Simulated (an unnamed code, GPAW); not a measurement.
## Cutoff, mesh and smearing for Y/V(110)

Aim: the settings at which the work function of Y/V(110) stops moving.

Program: GPAW 26.7.0 and the unnamed code. Level of theory: unnamed-code plane waves; slab in vacuum with a dipole correction, relaxation; PAW set soft_1, in the first sound run; inputs show where later runs differ. Results are calculated unless marked as measured.

## Step 1: The starting structure

The cell holds 17 atoms: 16 V and 1 Y. Cell: a = 5.231 Å, b = 5.231 Å, c = 27.762 Å, α = 90.0°, β = 90.0°, γ = 70.5°. Vacuum lies along c.

## Step 2: Relaxing the atoms

Forces are removed first; all later runs use this geometry. The lowest 12 atoms are held at bulk positions and keep their forces.

input.yaml

```yaml
crystal:
  lattice:
    - [4.2709249584, -3.02, 0.0]
    - [4.2709249584, 3.02, 0.0]
    - [0.0, 0.0, 27.7620881468]
  atoms:
    - { symbol: V, position: [0.0, 0.0, 0.3241831073] }
    - { symbol: V, position: [0.25, 0.25, 0.4011032031] }
    - { symbol: V, position: [0.0, 0.0, 0.4780232988] }
    - { symbol: V, position: [0.25, 0.25, 0.5549433946] }
    - { symbol: V, position: [0.0, 0.5, 0.3241831073] }
    - { symbol: V, position: [0.25, 0.75, 0.4011032031] }
    - { symbol: V, position: [0.0, 0.5, 0.4780232988] }
    - { symbol: V, position: [0.25, 0.75, 0.5549433946] }
    - { symbol: V, position: [0.5, 0.0, 0.3241831073] }
    - { symbol: V, position: [0.75, 0.25, 0.4011032031] }
    - { symbol: V, position: [0.5, 0.0, 0.4780232988] }
    - { symbol: V, position: [0.75, 0.25, 0.5549433946] }
    - { symbol: V, position: [0.5, 0.5, 0.3241831073] }
    - { symbol: V, position: [0.75, 0.75, 0.4011032031] }
    - { symbol: V, position: [0.5, 0.5, 0.4780232988] }
    - { symbol: V, position: [0.75, 0.75, 0.5549433946] }
    - { symbol: "Y", position: [0.0, 0.25, 0.6758168927] }
kpoints:
  mp_grid: { grid: [7, 7, 1] }
hamiltonian:
  xc: pbe
  pseudopotentials: { kind: paw, paw: { folder: soft_1 } }
scf:
  occupations: { method: fermi_dirac, width: 0.1 }
efield:
  axis: 3
  dipole_correction: true
  ramp_width: 0.05
relax:
  f_tol: 0.02
  max_steps: 60
  constraints: [{ sites: [0, 1, 2, 4, 5, 6, 8, 9, 10, 12, 13, 14] }]
output:
  write_potential: true
  write_density: true
  volumetric_format: npy
```

Run with:

```console
$ dft run input.yaml --threads 4 --pin off --max-ram 8192MiB --backend cpu --events-out ev --progress --plain --runs-dir out
```

Numbers of over 12 decimals in the logs are rounded to 6 here.

The program printed:

```text
Engine: dft, aarch64-unknown-linux-gnu
Pseudopotentials: kind: paw
Pseudopotential: V, paw, valence charge 13, recommended cutoff 420 eV (normal), soft_1/V.paw
Pseudopotential: Y, paw, valence charge 11, recommended cutoff 420 eV (normal), soft_1/Y.paw
Functional definition: PBE
  parameter kappa = 0.804
  parameter beta = 0.066725
  exchange = pbe_x(kappa = kappa, mu = beta*pi^2/3)
  correlation = pbe_c(beta = beta)
Crystal: 17 atoms, lattice volume = 716.162 Å³
Basis set: ecut = 420 eV, 14009 PW (Γ), exchange–correlation on 72×72×384 points (8 copies of the dense FFT grid, shifted against one another)
Bands: 132, of which v1, the nominal top of the filled ones, is band 110 counted from 1 (109 counted from 0)
Symmetry: 2 space group operations
Space group: P2 (ITA 3), of the structure as read, at distance tolerance 8.9e-5 Å
k-points: 25 of 49
Non-local potential: V, projectors of the file, l = 0: 3, l = 1: 2, l = 2: 3, l = 3: 1
Non-local potential: Y, projectors of the file, l = 0: 3, l = 1: 2, l = 2: 2, l = 3: 1
PAW form: soft (Blöchl's): semilocal exchange-correlation on the pseudo side does not see the compensation charge
PAW one-centre angular grid: V, 590 points (default); XC on 64 Gauss nodes
PAW one-centre angular grid: Y, 590 points (default); XC on 64 Gauss nodes
Initial density: superposition of atomic densities (neutral atoms: chi_scale 0, normalization atom)
Initial wavefunctions: pseudopotential atomic-orbital guess
Functional: x = pbe(κ = 0.804, μ = 0.219515), c = pbe(β = 0.066725)
SCF iter   1: F=—  HF=-50465.696820 eV  |F-HF|=—  |Δ(HF+E_count)|=         —  Δρ=6.51e-2  dr2=4.72e2  ethr=3.10e-3  p=-0.000 e·Å  D=-7.27e-6 V/Å  ΔV_dip=0.00 eV  dr2_dipole=2.98e1  V_vac-E_F(+/−)=8.72/8.72 eV  ⟨swp⟩=9.6  Hψ=15377  notcnv=0
efield: sawtooth ramp at fractional position 0.9750 (placed from the atoms, in the widest stretch of the axis that holds none; the zero of the levels goes with the place), width 0.0500; the density the first Hamiltonian is built on has a dipole p = -0.000 e·Å; the dipole correction subtracts the counter field D = -7.27e-6 V/Å, which shifts the + side's vacuum level by +0.00 eV against the − side's; the planar-averaged density in the ramp window peaks in size at 2.7e-5 e/Å³
preconditioner: auto → LDOS  [metal: Δε(μ)=0.003 eV  Ē_g=3.360 eV  σ=0.100 eV  W_gap=0.01  n_scr=130 (ndim 8)  ℏωp=12.6 eV  f_vac=0.533  D(μ)=18.33/eV (n_scr^D=114)  β→1.0]
SCF iter   2: F=—  HF=-51361.135062 eV  |F-HF|=—  |Δ(HF+E_count)|=    8.95e2  Δρ=3.33e-1  dr2=7.93e4  ethr=3.10e-3  p=3.496 e·Å  D=8.83e-1 V/Å  ΔV_dip=-24.53 eV  dr2_dipole=8.29e4  V_vac-E_F(+/−)=-15.77/8.76 eV  ⟨swp⟩=44.1  Hψ=107394  notcnv=35  recentre
SCF iter   3: F=—  HF=-50457.808232 eV  |F-HF|=—  |Δ(HF+E_count)|=    9.03e2  Δρ=4.27e-2  dr2=2.90e2  ethr=3.10e-3  p=-0.022 e·Å  D=-5.47e-3 V/Å  ΔV_dip=0.15 eV  dr2_dipole=9.60e1  V_vac-E_F(+/−)=8.54/8.37 eV  ⟨swp⟩=28.2  Hψ=76630  notcnv=0  defer=112
SCF iter   4: F=—  HF=-50457.595908 eV  |F-HF|=—  |Δ(HF+E_count)|=   2.12e-1  Δρ=4.10e-2  dr2=2.82e2  ethr=3.10e-3  p=-0.283 e·Å  D=-7.16e-2 V/Å  ΔV_dip=1.99 eV  dr2_dipole=9.47e1  V_vac-E_F(+/−)=10.29/8.30 eV  ⟨swp⟩=16.3  Hψ=16277  notcnv=1  defer=21
SCF iter   5: F=—  HF=-50453.806358 eV  |F-HF|=—  |Δ(HF+E_count)|=    3.79e0  Δρ=3.59e-2  dr2=2.35e2  ethr=3.10e-3  p=-0.537 e·Å  D=-1.36e-1 V/Å  ΔV_dip=3.77 eV  dr2_dipole=8.82e1  V_vac-E_F(+/−)=11.74/8.00 eV  ⟨swp⟩=6.1  Hψ=6356  notcnv=0
SCF iter   6: F=—  HF=-50443.947653 eV  |F-HF|=—  |Δ(HF+E_count)|=    9.86e0  Δρ=2.53e-2  dr2=1.16e2  ethr=3.10e-3  p=-0.413 e·Å  D=-1.04e-1 V/Å  ΔV_dip=2.90 eV  dr2_dipole=4.57e1  V_vac-E_F(+/−)=10.15/7.31 eV  ⟨swp⟩=11.4  Hψ=10186  notcnv=0
SCF iter   7: F=—  HF=-50459.164244 eV  |F-HF|=—  |Δ(HF+E_count)|=    1.52e1  Δρ=9.03e-2  dr2=1.37e3  ethr=3.10e-3  p=-0.341 e·Å  D=-8.62e-2 V/Å  ΔV_dip=2.39 eV  dr2_dipole=6.33e2  V_vac-E_F(+/−)=8.51/6.24 eV  ⟨swp⟩=25.1  Hψ=36084  notcnv=0  recentre
SCF iter   8: F=—  HF=-50448.033670 eV  |F-HF|=—  |Δ(HF+E_count)|=    1.11e1  Δρ=8.05e-2  dr2=9.37e2  ethr=3.10e-3  p=-0.527 e·Å  D=-1.33e-1 V/Å  ΔV_dip=3.70 eV  dr2_dipole=4.07e2  V_vac-E_F(+/−)=10.00/6.42 eV  ⟨swp⟩=7.9  Hψ=5768  notcnv=0
SCF iter   9: F=—  HF=-50440.020298 eV  |F-HF|=—  |Δ(HF+E_count)|=    8.01e0  Δρ=3.04e-2  dr2=1.14e2  ethr=3.10e-3  p=-0.611 e·Å  D=-1.54e-1 V/Å  ΔV_dip=4.29 eV  dr2_dipole=3.86e1  V_vac-E_F(+/−)=10.28/6.10 eV  ⟨swp⟩=9.1  Hψ=6561  notcnv=0
SCF iter  10: F=—  HF=-50439.128774 eV  |F-HF|=—  |Δ(HF+E_count)|=   8.92e-1  Δρ=1.49e-2  dr2=3.13e1  ethr=3.10e-3  p=-0.084 e·Å  D=-2.11e-2 V/Å  ΔV_dip=0.59 eV  dr2_dipole=1.56e1  V_vac-E_F(+/−)=6.11/5.54 eV  ⟨swp⟩=14.8  Hψ=10784  notcnv=0
SCF iter  11: F=—  HF=-50439.840551 eV  |F-HF|=—  |Δ(HF+E_count)|=   7.12e-1  Δρ=1.28e-2  dr2=3.83e1  ethr=3.10e-3  p=0.111 e·Å  D=2.80e-2 V/Å  ΔV_dip=-0.78 eV  dr2_dipole=1.76e1  V_vac-E_F(+/−)=4.38/5.16 eV  ⟨swp⟩=18.8  Hψ=13973  notcnv=0
SCF iter  12: F=—  HF=-50438.815442 eV  |F-HF|=—  |Δ(HF+E_count)|=    1.03e0  Δρ=9.76e-3  dr2=1.90e1  ethr=3.10e-3  p=0.182 e·Å  D=4.60e-2 V/Å  ΔV_dip=-1.28 eV  dr2_dipole=8.81e0  V_vac-E_F(+/−)=3.69/4.97 eV  ⟨swp⟩=10.1  Hψ=7462  notcnv=0
SCF iter  13: F=—  HF=-50438.773808 eV  |F-HF|=—  |Δ(HF+E_count)|=   4.16e-2  Δρ=1.43e-2  dr2=4.69e1  ethr=3.10e-3  p=0.332 e·Å  D=8.40e-2 V/Å  ΔV_dip=-2.33 eV  dr2_dipole=2.59e1  V_vac-E_F(+/−)=2.56/4.90 eV  ⟨swp⟩=11.5  Hψ=12575  notcnv=0  recentre
SCF iter  14: F=—  HF=-50438.432576 eV  |F-HF|=—  |Δ(HF+E_count)|=   3.41e-1  Δρ=5.39e-3  dr2=4.90e0  ethr=3.10e-3  p=0.217 e·Å  D=5.48e-2 V/Å  ΔV_dip=-1.52 eV  dr2_dipole=2.28e0  V_vac-E_F(+/−)=3.35/4.88 eV  ⟨swp⟩=8.2  Hψ=6557  notcnv=0
SCF iter  15: F=—  HF=-50438.314919 eV  |F-HF|=—  |Δ(HF+E_count)|=   1.18e-1  Δρ=1.51e-3  dr2=3.19e-1  ethr=2.24e-3  p=0.229 e·Å  D=5.80e-2 V/Å  ΔV_dip=-1.61 eV  dr2_dipole=1.73e-1  V_vac-E_F(+/−)=3.26/4.87 eV  ⟨swp⟩=5.0  Hψ=5223  notcnv=0
SCF iter  16: F=—  HF=-50438.308103 eV  |F-HF|=—  |Δ(HF+E_count)|=   6.82e-3  Δρ=1.12e-3  dr2=2.92e-1  ethr=1.45e-4  p=0.239 e·Å  D=6.03e-2 V/Å  ΔV_dip=-1.67 eV  dr2_dipole=1.70e-1  V_vac-E_F(+/−)=3.15/4.82 eV  ⟨swp⟩=3.2  Hψ=4933  notcnv=0
SCF iter  17: F=—  HF=-50438.306709 eV  |F-HF|=—  |Δ(HF+E_count)|=   1.39e-3  Δρ=1.00e-3  dr2=1.34e-1  ethr=1.33e-4  p=0.231 e·Å  D=5.83e-2 V/Å  ΔV_dip=-1.62 eV  dr2_dipole=6.56e-2  V_vac-E_F(+/−)=3.17/4.79 eV  ⟨swp⟩=1.3  Hψ=3400  notcnv=0
[...]
relax step   4: F+E_penalty+E_count = -50439.42956321 eV  Δ(F+E_penalty+E_count) = -3.779e-1 eV  max|allowed force component| = 1.733e0 eV/Å  Δτ_max = 0.1953 Å  (6 SCF iters, dr2 threshold 1.00e-4 eV, accepted)
[...]
relax step   5: F+E_penalty+E_count = -50439.74031169 eV  Δ(F+E_penalty+E_count) = -3.107e-1 eV  max|allowed force component| = 1.229e0 eV/Å  Δτ_max = 0.1962 Å  (6 SCF iters, dr2 threshold 1.00e-4 eV, accepted)
[...]
relax step   6: F+E_penalty+E_count = -50439.95462594 eV  Δ(F+E_penalty+E_count) = -2.143e-1 eV  max|allowed force component| = 6.874e-1 eV/Å  Δτ_max = 0.2000 Å  (6 SCF iters, dr2 threshold 1.00e-4 eV, accepted)
[...]
relax step   7: F+E_penalty+E_count = -50440.01603906 eV  Δ(F+E_penalty+E_count) = -6.141e-2 eV  max|allowed force component| = 8.379e-2 eV/Å  Δτ_max = 0.1907 Å  (6 SCF iters, dr2 threshold 1.00e-4 eV, accepted)
[...]
relax step   8: F+E_penalty+E_count = -50440.01886317 eV  Δ(F+E_penalty+E_count) = -2.824e-3 eV  max|allowed force component| = 1.671e-2 eV/Å  Δτ_max = 0.0181 Å  (7 SCF iters, dr2 threshold 4.39e-7 eV, accepted)
iter 1 solved again at ethr=1.00e-10 eV; its pass at ethr=3.10e-3 eV (dr2=2.20e-7 eV) is discarded
SCF iter   1: F=—  HF=-50440.019038 eV  |F-HF|=—  |Δ(HF+E_count)|=         —  Δρ=3.30e-6  dr2=2.22e-7  ethr=1.00e-10  p=0.329 e·Å  D=8.32e-2 V/Å  ΔV_dip=-2.31 eV  dr2_dipole=2.77e-9  V_vac-E_F(+/−)=2.45/4.76 eV  ⟨swp⟩=1.1  Hψ=7814  notcnv=0
efield: sawtooth ramp at fractional position 0.9750 (handed on by an earlier solve), width 0.0500; the density the first Hamiltonian is built on has a dipole p = 0.329 e·Å; the dipole correction subtracts the counter field D = 8.32e-2 V/Å, which shifts the + side's vacuum level by -2.31 eV against the − side's; the planar-averaged density in the ramp window peaks in size at 2.2e-5 e/Å³
preconditioner: auto → LDOS  [metal: Δε(μ)=0.005 eV  Ē_g=2.597 eV  σ=0.100 eV  W_gap=0.01  n_scr=130 (ndim 8)  ℏωp=12.6 eV  f_vac=0.579  D(μ)=27.39/eV (n_scr^D=230)  β→1.0]
SCF iter   2: F=—  HF=-50440.018863 eV  |F-HF|=—  |Δ(HF+E_count)|=   1.74e-4  Δρ=3.13e-6  dr2=1.04e-7  ethr=1.00e-10  p=0.329 e·Å  D=8.32e-2 V/Å  ΔV_dip=-2.31 eV  dr2_dipole=1.53e-9  V_vac-E_F(+/−)=2.45/4.76 eV  ⟨swp⟩=2.6  Hψ=6549  notcnv=0
SCF iter   3: F=-50440.018863 eV  HF=-50440.018863 eV  |F-HF|=1.36e-8  |Δ(HF+E_count)|=   8.16e-9  Δρ=1.65e-6  dr2=3.34e-8  ethr=4.57e-11  p=0.329 e·Å  D=8.32e-2 V/Å  ΔV_dip=-2.31 eV  dr2_dipole=5.21e-11  V_vac-E_F(+/−)=2.45/4.76 eV  ⟨swp⟩=10.6  Hψ=22515  notcnv=0
SCF 9 converged in 3 iterations: F = -50440.018863 eV  dr2 = 3.34e-8
relax step   9: F+E_penalty+E_count = -50440.01886331 eV  Δ(F+E_penalty+E_count) = -1.356e-7 eV  max|allowed force component| = 1.671e-2 eV/Å  Δτ_max = 0.0000 Å  (3 SCF iters, accepted)
NSCF: frozen V_eff on 25 k-points
the band table was solved once a step of the walk had ended and its energy, with any forces and stress, was formed, with the checks that follow a solve (16327 applications of the Hamiltonian). They found nothing against the state; the energy, forces and stress were not computed again (output.eigenvalues in the input reference)
WARN: The output density's exchange-correlation potential varies sharply where the density is thin. Do not read a vacuum level from v_tot or v_xc, or from such a field of the output density. On a cell that repeats whose density bears no net charge and no dipole along the vacuum's axis use v_es (v_loc + v_h of the components); under efield.dipole_correction with no amplitude use v_es + v_field, which holds any externa [...]
SCF converged after 3 iterations
Free energy (F): -50440.018863 eV
Harris-Foulkes:  -50440.018863 eV  (|F-HF|=1.36e-8)
Internal energy: -50439.108658 eV  (E = F + TS)
E sigma→0 (E₀):  -50439.563760 eV
Entropy (-TS):   -0.910206 eV (-53.542 meV/atom)
Fermi energy:    3.282569 eV
Dipole field:    D = 0.083213 V/Å  (p = 0.329335 e·Å, saw-weighted, corrected)
Work function:   Φ+ = 2.4515 eV   Φ− = 4.7617 eV
Levels:          The Fermi level and band energies are counted from a zero that moves with the ramp; work functions are not
--- Per-component energies (eV) ---
  E_band       = -5281.787580
  E_kinetic    = 5026.164307
  E_local      = -373393.357512  (includes V_loc(G=0)·N_el)
  E_nonlocal   = 1337.630238
  E_hartree    = 183834.844301
  E_xc         = -2007.239378
  E_vxc        = -2517.700730  (∫ρ·V_xc dr)
  E_paw        = -20821.400359  (= ΣΔE_a)
  E_vpaw       = -3430.337881  (= ΣTr[D̂ρ^β])
  E_aug_tail   = 0.016480  (compensation charges beyond the density's cutoff)
  E_efield     = 0.013702  (sawtooth field / dipole correction)
  E_vefield    = 26.122145  (∫n·V_field dr)
  E_ewald      = 155584.219562
  E_smearing   = -0.910206  (= −TS)
  E_closure    = -0.000000  (closes the sum)
  Σ components = -50440.018863   (vs F -50440.018863, Δ=0.00e0)
--- Forces (eV/Å), atoms counted from 1 ---
  atom   1  V     -0.00914323     0.01398768     0.58286131
  atom   2  V      0.00789425     0.02096526    -0.50176696
  atom   3  V     -0.14151819    -0.13127987    -0.18934713
  atom   4  V     -0.00998288     0.01670996    -0.00058369
  atom   5  V      0.00914323    -0.01398768     0.58286131
  atom   6  V      0.02180945     0.01946969    -0.33142605
  atom   7  V      0.14151819     0.13127987    -0.18934713
  atom   8  V     -0.00246728    -0.00298697    -0.00333437
  atom   9  V     -0.01056090     0.01383061     0.56306258
  atom  10  V     -0.00789425    -0.02096526    -0.50176696
  atom  11  V     -0.04678806    -0.11827154    -0.12160688
  atom  12  V      0.00998288    -0.01670996    -0.00058369
  atom  13  V      0.01056090    -0.01383061     0.56306258
  atom  14  V     -0.02180945    -0.01946969    -0.33142605
  atom  15  V      0.04678806     0.11827154    -0.12160688
  atom  16  V      0.00246728     0.00298697    -0.00333437
  atom  17  Y     -0.00000000    -0.00000000     0.00431863
  max |Σ_I F_I| component: 3.63e-5 eV/Å
--- Band table (eV; the first three rows and the last of 25) ---
  k-point 0: bands = [... 106 lower, 3.4522, 3.4908, 3.6152, 3.7112, 3.7345, 3.8537, 3.8735, 3.9333, ... 18 higher]
  k-point 1: bands = [... 106 lower, 3.3409, 3.4632, 3.5471, 3.6191, 3.6476, 3.7127, 3.7681, 3.8381, ... 18 higher]
  k-point 2: bands = [... 106 lower, 3.1238, 3.1369, 3.2539, 3.2966, 3.4231, 3.4468, 3.4845, 3.5654, ... 18 higher]
  k-point 24: bands = [... 106 lower, 2.9324, 2.9891, 2.9917, 3.0271, 3.1288, 3.1560, 3.2084, 3.3205, ... 18 higher]
--- Relaxed structure (9 steps of the walk, 9 accepted, 0 SCFs on fresh bases) ---
  F+E_penalty+E_count = -50440.01886331 eV   max|allowed force component| = 1.671e-2 eV/Å
  atoms:
    - { symbol: V, position: [0.0, 0.0, 0.324183] }
    - { symbol: V, position: [0.250000, 0.250000, 0.4011032031] }
    - { symbol: V, position: [0.0, 0.0, 0.478023] }
    - { symbol: V, position: [0.250260, 0.250183, 0.547477] }
    - { symbol: V, position: [-2.7755575615628914e-17, 0.5, 0.324183] }
    - { symbol: V, position: [0.250000, 0.75, 0.4011032031] }
    - { symbol: V, position: [-2.7755575615628914e-17, 0.5, 0.478023] }
    - { symbol: V, position: [0.245705, 0.752304, 0.554655] }
    - { symbol: V, position: [0.5, -2.7755575615628914e-17, 0.324183] }
    - { symbol: V, position: [0.75, 0.250000, 0.4011032031] }
    - { symbol: V, position: [0.5, -2.7755575615628914e-17, 0.478023] }
    - { symbol: V, position: [0.749740, 0.249817, 0.547477] }
    - { symbol: V, position: [0.500000, 0.500000, 0.324183] }
    - { symbol: V, position: [0.75, 0.75, 0.4011032031] }
    - { symbol: V, position: [0.500000, 0.500000, 0.478023] }
    - { symbol: V, position: [0.754295, 0.747696, 0.554655] }
    - { symbol: Y, position: [-1.3877787807814457e-17, 0.25, 0.634255] }
```

It took 17 min on 4 threads of Arm Neoverse V1, shared host; peak memory 3 GiB; 66 min of CPU time.

This run has no spin polarisation, although V can carry a moment.

The steps of the relaxation:

```csv
step,energy less that of the first step (eV),largest force component (eV/Å)
1,0.0000,1.8777
2,-0.3705,1.9514
3,-0.7472,1.9414
4,-1.1250,1.7329
5,-1.4358,1.2286
6,-1.6501,0.6874
7,-1.7115,0.0838
8,-1.7143,0.0167
9,-1.7143,0.0167
```

The run keeps the 2 symmetry operations that it works with, so distortions that break them were not tested.

The atoms that moved most (Å):

| atom | dx | dy | dz | length |
| --- | --- | --- | --- | --- |
| Y17 | 0.000 | 0.000 | -1.154 | 1.154 |
| V4 | 0.002 | 0.000 | -0.207 | 0.207 |
| V12 | -0.002 | 0.000 | -0.207 | 0.207 |
| V16 | 0.009 | -0.020 | -0.008 | 0.023 |
| V8 | -0.009 | 0.020 | -0.008 | 0.023 |

Numbers from this step:

```
free energy             : -50440.0189 eV
smearing term TS        : 0.9102 eV
symmetry operations     : 2
upper work function     : 2.452 eV
lower work function     : 4.762 eV
dipole along the normal : 0.3293 e·Å
dipole field            : 0.08321 V/Å
vacuum level above      : 5.734 eV
vacuum level below      : 8.044 eV
```

The electrostatic potential energy of an electron (with the applied field's), less the Fermi level, planar mean oscillates, so the rows of the table below give means over windows of 2.24 Å about each position, cut where the curve ends. Its maxima inside the range that stand out by 2 % of the span (Å: eV): 2.3: 4.76, 10.1: -1.09, 12.1: -1.12, 14.3: -2.33, 16.6: 0.468. Its minima: 9.0: -15.8, 11.1: -15.6, 13.3: -15.6, 15.3: -15.5, 17.6: -4.28.

The electrostatic potential energy of an electron (with the applied field's), less the Fermi level, planar mean by z; means over each step:

| z (Å) | electrostatic potential energy of an electron (with the applied field's), less the Fermi level, planar mean (eV) |
| --- | --- |
| 1.12 | 4.58 |
| 3.36 | 4.76 |
| 5.60 | 4.70 |
| 7.84 | -2.37 |
| 10.08 | -9.30 |
| 12.32 | -9.27 |
| 14.56 | -10.0 |
| 16.80 | -3.31 |
| 19.04 | 0.609 |
| 21.28 | 2.41 |
| 23.52 | 2.45 |
| 25.76 | 2.45 |

The valence density, planar mean oscillates, so the rows of the table below give means over windows of 2.17 Å about each position, cut where the curve ends. Its maxima inside the range that stand out by 2 % of the span (Å: e/Å³): 9.0: 2.06, 11.1: 2.06, 13.3: 2.05, 15.3: 1.99, 17.6: 0.301. Its minima: 10.1: 0.270, 12.1: 0.269, 14.3: 0.309, 16.6: 0.133.

Valence density, planar mean against z; means over each step:

| z (Å) | valence density, planar mean (e/Å³) |
| --- | --- |
| 3.25 | 6.4e-6 |
| 5.42 | 0.00109 |
| 7.59 | 0.197 |
| 9.77 | 0.954 |
| 11.93 | 0.954 |
| 14.11 | 1.05 |
| 16.27 | 0.627 |
| 18.45 | 0.128 |
| 20.62 | 0.00194 |
| 22.79 | 4.5e-5 |

The relaxation lowered the energy of the cell by 1.71 eV.

(Continued in part 2 of 3.)

[Logs are printed without paths, hosts, clocks, repeated set-up lines and the standing remarks that a program may print on its own settings, such as how far it seeks lower states.]

[Hosts, paths, dates, database ids (printed as entryN), source tags and the programs' standing remarks are cut or masked in the printed files.]
